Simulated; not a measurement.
# H on Mg(0001), bridge start, 2x2 cell: work function, bands and core levels, part 2 of 5

Aim: how the adsorbate changes the work function, the valence spectrum and the core levels in H on Mg(0001), bridge start, 2x2 cell.

DFT, PBE, plane-wave PAW, default files, scalar-relativistic.

So far, work function, upper face (eV): step 2 (the clean face) 3.76.

## 3. Relaxing the atoms

System of this step: Mg8H. The cell holds 18 atoms: 2 H and 16 Mg. Its edges and angles: a = 6.380 Å, b = 6.380 Å, c = 23.935 Å, α = 90.0°, β = 90.0°, γ = 60.0°. It derives from Mg. How the cell was made: adsorbate; added: H; site: bridge; coverage 0.5 monolayer; cell: 2x2; on one face. Regions: ad, 2 atoms (2 H); L1, 4 atoms (4 Mg); L2, 4 atoms (4 Mg); L3, 4 atoms (4 Mg); rest, 4 atoms (4 Mg). Vacuum lies along c.

Levels and vacuum steps follow bond lengths, so the atoms are relaxed first. 8 atoms are held to stand for the bulk. A dipole correction cancels the field between unlike faces.

The input, input.yaml:

```yaml
crystal:
  lattice:
    - [6.38, 0.0, 0.0]
    - [3.19, 5.5252420761, 0.0]
    - [0.0, 0.0, 23.935]
  atoms:
    - { symbol: H, position: [0.251360918, 0.0, 0.686651347] }
    - { symbol: H, position: [0.752744211, 0.5, 0.686651347] }
    - { symbol: Mg, position: [0.0, 0.0, 0.638604554] }
    - { symbol: Mg, position: [0.5, 0.0, 0.638604554] }
    - { symbol: Mg, position: [0.0, 0.5, 0.638604554] }
    - { symbol: Mg, position: [0.5, 0.5, 0.638604554] }
    - { symbol: Mg, position: [0.833333333, 0.333333333, 0.53018592] }
    - { symbol: Mg, position: [0.333333333, 0.333333333, 0.53018592] }
    - { symbol: Mg, position: [0.833333333, 0.833333333, 0.53018592] }
    - { symbol: Mg, position: [0.333333333, 0.833333333, 0.53018592] }
    - { symbol: Mg, position: [0.0, 0.0, 0.421767286] }
    - { symbol: Mg, position: [0.5, 0.0, 0.421767286] }
    - { symbol: Mg, position: [0.0, 0.5, 0.421767286] }
    - { symbol: Mg, position: [0.5, 0.5, 0.421767286] }
    - { symbol: Mg, position: [0.833333333, 0.333333333, 0.313348653] }
    - { symbol: Mg, position: [0.333333333, 0.333333333, 0.313348653] }
    - { symbol: Mg, position: [0.833333333, 0.833333333, 0.313348653] }
    - { symbol: Mg, position: [0.333333333, 0.833333333, 0.313348653] }
kpoints:
  mp_grid: { grid: [6, 6, 1] }
scf:
  occupations: { method: fermi_dirac, width: 0.05 }
  n_extra_bands: 14
hamiltonian:
  xc: pbe
  pseudopotentials: { kind: paw }
output:
  forces: true
  write_potential: true
  volumetric_format: []
efield:
  axis: 3
  dipole_correction: true
relax:
  f_tol: 0.03
  max_steps: 45
  constraints: [{ sites: [10, 11, 12, 13, 14, 15, 16, 17] }]
```

The run is started by

```sh
$ dft run input.yaml --threads 8 --pin off --max-ram 20480MiB --backend cpu --events-out ev --progress --plain --runs-dir out
```

Numbers of over 12 decimals in the logs are rounded to 6 here.

What it wrote:

```text
[...]
Crystal: 18 atoms, lattice volume = 843.734 Å³
Basis set: ecut = 420 eV, 16579 PW (Γ), exchange–correlation on 90×90×320 points (8 copies of the dense FFT grid, shifted against one another)
Bands: 95, of which v1, the nominal top of the filled ones, is band 81 counted from 1 (80 counted from 0)
Symmetry: 1 space group operations
[...]
k-points: 20 of 36 (time reversal used)
[...]
SCF iter   1: F=—  HF=-30809.981695 eV  |F-HF|=—  |Δ(HF+E_count)|=         —  Δρ=1.30e-3  dr2=4.05e-1  ethr=1.77e-3  p=0.014 e·Å  D=2.96e-3 V/Å  ΔV_dip=-0.07 eV  dr2_dipole=2.55e-1  V_vac-E_F(+/−)=3.81/3.88 eV  ⟨swp⟩=14.2  Hψ=10053  notcnv=0  defer=21
[...]
SCF iter   6: F=-30809.966676 eV  HF=-30809.966676 eV  |F-HF|=1.52e-8  |Δ(HF+E_count)|=   2.08e-7  Δρ=1.11e-6  dr2=1.71e-8  ethr=5.70e-10  p=-0.051 e·Å  D=-1.09e-2 V/Å  ΔV_dip=0.26 eV  dr2_dipole=1.39e-12  V_vac-E_F(+/−)=3.98/3.72 eV  ⟨swp⟩=9.4  Hψ=13153  notcnv=0
SCF 1 converged in 6 iterations: F = -30809.966676 eV  dr2 = 1.71e-8
[...]
relax step   1: F+E_penalty+E_count = -30809.96667639 eV  Δ(F+E_penalty+E_count) = +0.000e0 eV  max|allowed force component| = 3.005e-1 eV/Å  Δτ_max = 0.0000 Å  (6 SCF iters, dr2 threshold 2.25e-5 eV, accepted)
[...]
SCF iter   5: F=-30809.997582 eV  HF=-30809.997582 eV  |F-HF|=2.53e-7  |Δ(HF+E_count)|=   1.13e-6  Δρ=5.39e-6  dr2=6.80e-7  ethr=3.48e-9  p=-0.016 e·Å  D=-3.47e-3 V/Å  ΔV_dip=0.08 eV  dr2_dipole=4.57e-8  V_vac-E_F(+/−)=3.84/3.75 eV  ⟨swp⟩=12.2  Hψ=15409  notcnv=0
SCF 2 converged in 5 iterations: F = -30809.997582 eV  dr2 = 6.80e-7
[...]
relax step   2: F+E_penalty+E_count = -30809.99758165 eV  Δ(F+E_penalty+E_count) = -3.091e-2 eV  max|allowed force component| = 1.711e-1 eV/Å  Δτ_max = 0.1923 Å  (5 SCF iters, dr2 threshold 5.64e-6 eV, accepted)
SCF iter   1: F=—  HF=-30810.023877 eV  |F-HF|=—  |Δ(HF+E_count)|=         —  Δρ=8.92e-4  dr2=1.39e-2  ethr=7.81e-5  p=-0.016 e·Å  D=-3.47e-3 V/Å  ΔV_dip=0.08 eV  dr2_dipole=2.06e-3  V_vac-E_F(+/−)=3.83/3.75 eV  ⟨swp⟩=5.5  Hψ=4043  notcnv=0  defer=67
[...]
SCF iter   4: F=-30810.021470 eV  HF=-30810.021471 eV  |F-HF|=4.56e-7  |Δ(HF+E_count)|=   2.75e-6  Δρ=9.97e-6  dr2=1.76e-6  ethr=1.13e-9  p=-0.015 e·Å  D=-3.20e-3 V/Å  ΔV_dip=0.08 eV  dr2_dipole=2.02e-7  V_vac-E_F(+/−)=3.82/3.75 eV  ⟨swp⟩=10.4  Hψ=13405  notcnv=0
SCF 3 converged in 4 iterations: F = -30810.021470 eV  dr2 = 1.76e-6
relax step   3: F+E_penalty+E_count = -30810.02147034 eV  Δ(F+E_penalty+E_count) = -2.389e-2 eV  max|allowed force component| = 5.810e-2 eV/Å  Δτ_max = 0.0507 Å  (4 SCF iters, dr2 threshold 1.83e-6 eV, accepted)
[...]
relax step   4: F+E_penalty+E_count = -30810.06496993 eV  Δ(F+E_penalty+E_count) = -4.350e-2 eV  max|allowed force component| = 1.557e-1 eV/Å  Δτ_max = 0.2000 Å  (6 SCF iters, accepted)
[...]
relax step   5: F+E_penalty+E_count = -30810.16140922 eV  Δ(F+E_penalty+E_count) = -9.644e-2 eV  max|allowed force component| = 2.093e-1 eV/Å  Δτ_max = 0.1950 Å  (5 SCF iters, dr2 threshold 2.80e-6 eV, accepted)
[...]
relax step   6: F+E_penalty+E_count = -30810.26062099 eV  Δ(F+E_penalty+E_count) = -9.921e-2 eV  max|allowed force component| = 1.928e-1 eV/Å  Δτ_max = 0.2000 Å  (4 SCF iters, dr2 threshold 4.38e-5 eV, accepted)
[...]
relax step   7: F+E_penalty+E_count = -30810.30009612 eV  Δ(F+E_penalty+E_count) = -3.948e-2 eV  max|allowed force component| = 1.783e-1 eV/Å  Δτ_max = 0.1964 Å  (4 SCF iters, dr2 threshold 3.15e-5 eV, accepted)
[...]
relax step   8: F+E_penalty+E_count = -30810.31337980 eV  Δ(F+E_penalty+E_count) = -1.328e-2 eV  max|allowed force component| = 6.074e-3 eV/Å  Δτ_max = 0.0904 Å  (4 SCF iters, dr2 threshold 2.70e-5 eV, accepted)
[...]
relax step   9: F+E_penalty+E_count = -30810.31338381 eV  Δ(F+E_penalty+E_count) = -4.008e-6 eV  max|allowed force component| = 6.187e-3 eV/Å  Δτ_max = 0.0000 Å  (3 SCF iters, accepted)
SCF iter   1: F=—  HF=-30810.314165 eV  |F-HF|=—  |Δ(HF+E_count)|=         —  Δρ=4.27e-4  dr2=1.50e-3  ethr=2.52e-6  p=0.031 e·Å  D=6.58e-3 V/Å  ΔV_dip=-0.16 eV  dr2_dipole=3.41e-7  V_vac-E_F(+/−)=3.59/3.75 eV  ⟨swp⟩=4.6  Hψ=3761  notcnv=0  defer=68
[...]
SCF iter   5: F=-30810.313867 eV  HF=-30810.313867 eV  |F-HF|=8.95e-10  |Δ(HF+E_count)|=   7.32e-8  Δρ=6.01e-7  dr2=6.74e-9  ethr=6.17e-11  p=0.031 e·Å  D=6.58e-3 V/Å  ΔV_dip=-0.16 eV  dr2_dipole=4.65e-10  V_vac-E_F(+/−)=3.59/3.75 eV  ⟨swp⟩=9.9  Hψ=10970  notcnv=0
SCF 10 converged in 5 iterations: F = -30810.313867 eV  dr2 = 6.74e-9
relax step  10: F+E_penalty+E_count = -30810.31386655 eV  Δ(F+E_penalty+E_count) = -4.827e-4 eV  max|allowed force component| = 6.588e-3 eV/Å  Δτ_max = 0.0213 Å  (5 SCF iters, accepted)
NSCF: frozen V_eff on 20 k-points
[...]
SCF converged after 5 iterations
Free energy (F): -30810.313867 eV
[...]
Internal energy: -30810.256173 eV  (E = F + TS)
E sigma→0 (E₀):  -30810.285020 eV
Entropy (-TS):   -0.057694 eV (-3.205 meV/atom)
Fermi energy:    0.473657 eV
Dipole field:    D = 0.006569 V/Å  (p = 0.030628 e·Å, saw-weighted, corrected)
Work function:   Φ+ = 3.5947 eV   Φ− = 3.7519 eV
[...]
--- Forces (eV/Å), atoms counted from 1 ---
  atom   1  H      0.00058081     0.00638950    -0.00217499
  atom   2  H      0.00078488     0.00508826    -0.00202579
  atom   3  Mg    -0.00289440     0.00395018    -0.00253665
  atom   4  Mg     0.00051028    -0.00247498     0.00555162
  atom   5  Mg     0.00004361    -0.00282561     0.00658831
  atom   6  Mg    -0.00224622     0.00476507    -0.00295333
  atom   7  Mg    -0.00038837     0.00112521    -0.00271153
  atom   8  Mg     0.00202698     0.00113648     0.00077535
  atom   9  Mg     0.00196739     0.00156853     0.00094223
  atom  10  Mg    -0.00062451     0.00089945    -0.00327209
  atom  11  Mg     0.01354612     0.00286397     0.06271893
  atom  12  Mg    -0.00822343    -0.00890254     0.02748460
  atom  13  Mg    -0.00814922    -0.00894749     0.02739351
  atom  14  Mg     0.01340510     0.00303537     0.06274042
  atom  15  Mg     0.01513536     0.00849835    -0.04926758
  atom  16  Mg    -0.02031284    -0.01234549    -0.04000532
  atom  17  Mg    -0.02030827    -0.01235713    -0.04000942
  atom  18  Mg     0.01513117     0.00848942    -0.04923529
  max |Σ_I F_I| component: 4.35e-5 eV/Å
--- Band table (eV; the first three rows and the last of 20) ---
  k-point 0: bands = [... 77 lower, -0.6358, -0.6139, -0.5993, -0.5881, -0.1797, 0.2699, 0.6882, 0.7735, ... 10 higher]
  k-point 1: bands = [... 77 lower, -0.4545, -0.3779, -0.2631, 0.0148, 0.2901, 0.3698, 0.7124, 1.1467, ... 10 higher]
  k-point 2: bands = [... 77 lower, -0.3328, -0.2476, 0.3885, 0.4868, 0.7504, 1.0216, 1.4762, 1.5615, ... 10 higher]
  k-point 19: bands = [... 77 lower, -0.5648, 0.0736, 0.1583, 0.5946, 1.0086, 1.5507, 2.0858, 2.1537, ... 10 higher]
--- Relaxed structure (10 steps of the walk, 10 accepted, 0 SCFs on fresh bases) ---
  F+E_penalty+E_count = -30810.31386655 eV   max|allowed force component| = 6.588e-3 eV/Å
  atoms:
    - { symbol: H, position: [0.163775, 0.156999, 0.675472] }
    - { symbol: H, position: [0.663728, 0.657080, 0.675469] }
    - { symbol: Mg, position: [0.00191697, -0.00453917, 0.637124] }
    - { symbol: Mg, position: [0.500322, -0.00553433, 0.641651] }
    - { symbol: Mg, position: [0.00031966, 0.494473, 0.641627] }
    - { symbol: Mg, position: [0.501917, 0.495409, 0.637139] }
    - { symbol: Mg, position: [0.836014, 0.332581, 0.530259] }
    - { symbol: Mg, position: [0.333140, 0.330443, 0.529820] }
    - { symbol: Mg, position: [0.833148, 0.830427, 0.529815] }
    - { symbol: Mg, position: [0.336036, 0.832590, 0.530270] }
    - { symbol: Mg, position: [0.0, 0.0, 0.421767286] }
    - { symbol: Mg, position: [0.5, 0.0, 0.421767286] }
    - { symbol: Mg, position: [2.7755575615628914e-17, 0.500000, 0.421767286] }
    - { symbol: Mg, position: [0.500000, 0.500000, 0.421767286] }
    - { symbol: Mg, position: [0.833333, 0.333333, 0.313348653] }
    - { symbol: Mg, position: [0.333333, 0.333333, 0.313348653] }
    - { symbol: Mg, position: [0.833333, 0.833333333, 0.313348653] }
    - { symbol: Mg, position: [0.333333, 0.833333333, 0.313348653] }
```

Run time: 60 s. Hardware: 8 threads of Intel Xeon 6975P-C (Granite Rapids), shared host; peak memory 3.4 GiB.

Relaxation path:

| step | energy less that of the first step (eV) | largest force component (eV/Å) |
| --- | --- | --- |
| 1 | 0.0000 | 0.3005 |
| 2 | -0.0309 | 0.1711 |
| 3 | -0.0548 | 0.0581 |
| 4 | -0.0983 | 0.1557 |
| 5 | -0.1947 | 0.2093 |
| 6 | -0.2939 | 0.1928 |
| 7 | -0.3334 | 0.1783 |
| 8 | -0.3467 | 0.0061 |
| 9 | -0.3467 | 0.0062 |
| 10 | -0.3472 | 0.0066 |

The atoms that moved most (Å):

| atom | dx | dy | dz | length |
| --- | --- | --- | --- | --- |
| H2 | -0.067 | 0.868 | -0.268 | 0.911 |
| H1 | -0.058 | 0.867 | -0.268 | 0.910 |
| Mg4 | -0.016 | -0.031 | 0.073 | 0.081 |
| Mg5 | -0.016 | -0.031 | 0.072 | 0.080 |
| Mg3 | -0.002 | -0.025 | -0.035 | 0.043 |
| Mg6 | -0.002 | -0.025 | -0.035 | 0.043 |
| Mg9 | -0.010 | -0.016 | -0.009 | 0.021 |
| Mg8 | -0.010 | -0.016 | -0.009 | 0.021 |

Numbers from this step:

- free energy: -30810.3139 eV
- energy at zero smearing: -30810.2850 eV
- smearing term TS: 0.05769 eV
- Fermi energy: 0.4737 eV
- symmetry operations: 1
- work function, upper face: 3.595 eV
- work function, lower face: 3.752 eV

The relaxation ends 19 meV an atom lower, with a largest force component of 0.0066 eV/Å on the free atoms. For the work function, upper face, step 2 gave 3.76 eV; this run, with 18 atoms, gives 3.59 eV (-4 %).

## 4. Bands by layer

The main run: bands along the zone's path, each state's share in the top and middle regions, the DOS and the planar potential. The cell holds 4 small cells, so the bands are unfolded.

The input, input.yaml:

```yaml
crystal:
  lattice:
    - [6.38, 0.0, 0.0]
    - [3.19, 5.5252420761, 0.0]
    - [0.0, 0.0, 23.935]
  atoms:
    - { symbol: H, position: [0.1637747339, 0.1569989607, 0.6754721475] }
    - { symbol: H, position: [0.6637275745, 0.6570798186, 0.675468735] }
    - { symbol: Mg, position: [0.0019169699, -0.0045391704, 0.6371241976] }
    - { symbol: Mg, position: [0.5003217034, -0.0055343291, 0.6416508972] }
    - { symbol: Mg, position: [0.0003196602, 0.4944734211, 0.6416274824] }
    - { symbol: Mg, position: [0.5019168049, 0.4954094678, 0.6371387639] }
    - { symbol: Mg, position: [0.8360142393, 0.3325807929, 0.5302592826] }
    - { symbol: Mg, position: [0.3331397412, 0.3304433704, 0.5298196429] }
    - { symbol: Mg, position: [0.8331484429, 0.8304271589, 0.5298154997] }
    - { symbol: Mg, position: [0.3360357678, 0.8325903902, 0.5302697331] }
    - { symbol: Mg, position: [0.0, 0.0, 0.421767286] }
    - { symbol: Mg, position: [0.5, 0.0, 0.421767286] }
    - { symbol: Mg, position: [0.0, 0.5, 0.421767286] }
    - { symbol: Mg, position: [0.5, 0.5, 0.421767286] }
    - { symbol: Mg, position: [0.833333333, 0.333333333, 0.313348653] }
    - { symbol: Mg, position: [0.333333333, 0.333333333, 0.313348653] }
    - { symbol: Mg, position: [0.833333333, 0.833333333, 0.313348653] }
    - { symbol: Mg, position: [0.333333333, 0.833333333, 0.313348653] }
kpoints:
  mp_grid: { grid: [6, 6, 1] }
scf:
  occupations: { method: fermi_dirac, width: 0.05 }
  n_extra_bands: 23
hamiltonian:
  xc: pbe
  pseudopotentials: { kind: paw }
output:
  forces: true
  write_potential: true
  volumetric_format: []
  efg: { contact_densities: true }
  dos:
    projected:
      site_lists:
        adsorbate: [0, 1]
        layer_1: [2, 3, 4, 5]
        layer_2: [6, 7, 8, 9]
        layer_3: [10, 11, 12, 13]
        other_layers: [14, 15, 16, 17]
    de: 0.05
    e_range: [-30, 12]
    method: { smearing: { sigma: 0.15, scheme: gaussian } }
  eigenstates:
    kpoints:
      - [0.33333333, -0.33333333, 0.0]
      - [0.25, -0.375, 0.0]
      - [0.16666667, -0.41666667, 0.0]
      - [0.08333333, -0.45833333, 0.0]
      - [0.0, 0.5, 0.0]
      - [-0.08333333, 0.45833333, 0.0]
      # [... 29 more points ...]
      - [0.25, 0.5, 0.0]
      - [0.29166667, -0.41666667, 0.0]
    e_range: [-8.0, 4.0]
    unfold:
      supercell_matrix: [[2, 0, 0], [0, 2, 0], [0, 0, 1]]
      layers:
        axis: 3
        edges: [0.146229, 0.415605, 0.415705, 0.583935, 0.585947, 0.84259]
efield:
  axis: 3
  dipole_correction: true
```

What it wrote:

```text
[...]
Crystal: 18 atoms, lattice volume = 843.734 Å³
Basis set: ecut = 420 eV, 16579 PW (Γ), exchange–correlation on 90×90×320 points (8 copies of the dense FFT grid, shifted against one another)
Bands: 104, of which v1, the nominal top of the filled ones, is band 81 counted from 1 (80 counted from 0)
Symmetry: 1 space group operations
[...]
k-points: 20 of 36 (time reversal used)
[...]
SCF iter   1: F=—  HF=-30810.351840 eV  |F-HF|=—  |Δ(HF+E_count)|=         —  Δρ=1.69e-3  dr2=9.55e-1  ethr=1.77e-3  p=0.112 e·Å  D=2.40e-2 V/Å  ΔV_dip=-0.58 eV  dr2_dipole=6.07e-1  V_vac-E_F(+/−)=3.35/3.92 eV  ⟨swp⟩=11.8  Hψ=10755  notcnv=0  defer=92
[...]
SCF iter   6: F=-30810.313866 eV  HF=-30810.313866 eV  |F-HF|=8.27e-9  |Δ(HF+E_count)|=   4.96e-7  Δρ=1.48e-6  dr2=5.56e-8  ethr=6.17e-11  p=0.031 e·Å  D=6.59e-3 V/Å  ΔV_dip=-0.16 eV  dr2_dipole=5.15e-10  V_vac-E_F(+/−)=3.59/3.75 eV  ⟨swp⟩=23.3  Hψ=17628  notcnv=0
SCF 1 converged in 6 iterations: F = -30810.313866 eV  dr2 = 5.56e-8
[...]
efield: sawtooth ramp at fractional position 0.9444 (kept from the solve that this one continues, or follows in the run), width 0.1000; the density the first Hamiltonian is built on has a dipole p = 0.031 e·Å; the dipole correction subtracts the counter field D = 6.59e-3 V/Å, which shifts the + side's vacuum level by -0.16 eV against the − side's; the planar-averaged density in the ramp window peaks in size at 4.2e-6 e/Å³
[...]
SCF converged after 6 iterations
Free energy (F): -30810.313866 eV
[...]
Internal energy: -30810.256172 eV  (E = F + TS)
E sigma→0 (E₀):  -30810.285019 eV
Entropy (-TS):   -0.057694 eV (-3.205 meV/atom)
Fermi energy:    0.472808 eV
Dipole field:    D = 0.006609 V/Å  (p = 0.030814 e·Å, saw-weighted, corrected)
Work function:   Φ+ = 3.5944 eV   Φ− = 3.7525 eV
[...]
--- Forces (eV/Å), atoms counted from 1 ---
  atom   1  H      0.00060583     0.00641600    -0.00214585
  atom   2  H      0.00080795     0.00511702    -0.00199663
  atom   3  Mg    -0.00292550     0.00393684    -0.00253565
  atom   4  Mg     0.00053452    -0.00246024     0.00555659
  atom   5  Mg     0.00006722    -0.00281206     0.00659233
  atom   6  Mg    -0.00227640     0.00474978    -0.00295268
  atom   7  Mg    -0.00038308     0.00112803    -0.00274467
  atom   8  Mg     0.00202347     0.00113422     0.00075925
  atom   9  Mg     0.00196267     0.00156711     0.00092576
  atom  10  Mg    -0.00061796     0.00090176    -0.00330622
  atom  11  Mg     0.01354766     0.00286451     0.06270708
  atom  12  Mg    -0.00822501    -0.00890403     0.02747827
  atom  13  Mg    -0.00815105    -0.00894807     0.02738681
  atom  14  Mg     0.01340691     0.00303651     0.06272872
  atom  15  Mg     0.01512646     0.00849389    -0.04925817
  atom  16  Mg    -0.02030353    -0.01233996    -0.03999738
  atom  17  Mg    -0.02029947    -0.01235189    -0.04000108
  atom  18  Mg     0.01512280     0.00848405    -0.04922574
  max |Σ_I F_I| component: 2.93e-5 eV/Å
--- PAW observables at the nuclei: V_zz in 10²¹ V/m², potentials from the cell's mean, atoms counted from 1 ---
  atom   1  H  V_zz =    -0.218159   η = 0.0556   by run symmetry: allowed
            electrostatic potential = -34.270018 V   contact ρ = 2.763232 e/Å³
  atom   2  H  V_zz =    -0.218242   η = 0.0547   by run symmetry: allowed
            electrostatic potential = -34.269982 V   contact ρ = 2.763264 e/Å³
  atom   3  Mg V_zz =    +1.164912   η = 0.3555   by run symmetry: allowed
            electrostatic potential = -1093.477233 V   contact ρ = 7800.840062 e/Å³
  atom   4  Mg V_zz =    +0.891635   η = 0.4064   by run symmetry: allowed
            electrostatic potential = -1093.134575 V   contact ρ = 7799.609205 e/Å³
  atom   5  Mg V_zz =    +0.889350   η = 0.4092   by run symmetry: allowed
            electrostatic potential = -1093.134158 V   contact ρ = 7799.610771 e/Å³
  atom   6  Mg V_zz =    +1.165370   η = 0.3548   by run symmetry: allowed
            electrostatic potential = -1093.476935 V   contact ρ = 7800.840847 e/Å³
  atom   7  Mg V_zz =    -0.238253   η = 0.5021   by run symmetry: allowed
            electrostatic potential = -1093.765564 V   contact ρ = 7800.600019 e/Å³
  atom   8  Mg V_zz =    -0.249764   η = 0.8276   by run symmetry: allowed
            electrostatic potential = -1093.642469 V   contact ρ = 7801.104238 e/Å³
  atom   9  Mg V_zz =    -0.249648   η = 0.8273   by run symmetry: allowed
            electrostatic potential = -1093.642523 V   contact ρ = 7801.104182 e/Å³
  atom  10  Mg V_zz =    -0.238084   η = 0.5020   by run symmetry: allowed
            electrostatic potential = -1093.765522 V   contact ρ = 7800.600398 e/Å³
  atom  11  Mg V_zz =    +0.316346   η = 0.2680   by run symmetry: allowed
            electrostatic potential = -1093.659614 V   contact ρ = 7800.879752 e/Å³
  atom  12  Mg V_zz =    +0.223479   η = 0.3504   by run symmetry: allowed
            electrostatic potential = -1093.733620 V   contact ρ = 7800.843582 e/Å³
  atom  13  Mg V_zz =    +0.223385   η = 0.3506   by run symmetry: allowed
            electrostatic potential = -1093.733656 V   contact ρ = 7800.843636 e/Å³
  atom  14  Mg V_zz =    +0.316389   η = 0.2679   by run symmetry: allowed
            electrostatic potential = -1093.659599 V   contact ρ = 7800.879770 e/Å³
  atom  15  Mg V_zz =    +1.248541   η = 0.0845   by run symmetry: allowed
            electrostatic potential = -1093.434666 V   contact ρ = 7801.245360 e/Å³
  atom  16  Mg V_zz =    +1.328532   η = 0.0295   by run symmetry: allowed
            electrostatic potential = -1093.407988 V   contact ρ = 7801.348083 e/Å³
  atom  17  Mg V_zz =    +1.328516   η = 0.0295   by run symmetry: allowed
            electrostatic potential = -1093.407989 V   contact ρ = 7801.348119 e/Å³
  atom  18  Mg V_zz =    +1.248461   η = 0.0844   by run symmetry: allowed
            electrostatic potential = -1093.434689 V   contact ρ = 7801.245293 e/Å³
--- Band table (eV; the first three rows and the last of 20) ---
  k-point 0: bands = [... 77 lower, -0.6366, -0.6147, -0.6001, -0.5889, -0.1806, 0.2691, 0.6873, 0.7726, ... 19 higher]
  k-point 1: bands = [... 77 lower, -0.4553, -0.3788, -0.2639, 0.0140, 0.2893, 0.3690, 0.7115, 1.1458, ... 19 higher]
  k-point 2: bands = [... 77 lower, -0.3337, -0.2484, 0.3876, 0.4860, 0.7496, 1.0208, 1.4754, 1.5606, ... 19 higher]
  k-point 19: bands = [... 77 lower, -0.5656, 0.0728, 0.1574, 0.5937, 1.0077, 1.5498, 2.0850, 2.1529, ... 19 higher]
```

Run time: 33 s. Hardware: 8 threads; peak memory 4.8 GiB.

This step gave:

```yaml
fermi_energy: 0.4728 eV
share_of_occupied_states_in_no_projected_shell: 0.2368 of the occupied states in the window
dos_at_the_fermi_level: 7.112 states/eV/cell
work_function_upper_face: 3.594 eV
```

(Continued in part 3 of 5.)

[Logs are printed without paths, hosts, clocks, repeated set-up lines and the standing remarks that a program may print on its own settings, such as how far it seeks lower states.]

[Hosts, paths, dates, database ids (printed as entryN), source tags and the programs' standing remarks are cut or masked in the printed files.]

[Maps of the electrostatic potential energy from the program leave out the sawtooth potential of an applied field or a dipole correction, so their vacuum need not be flat; work functions include it.]
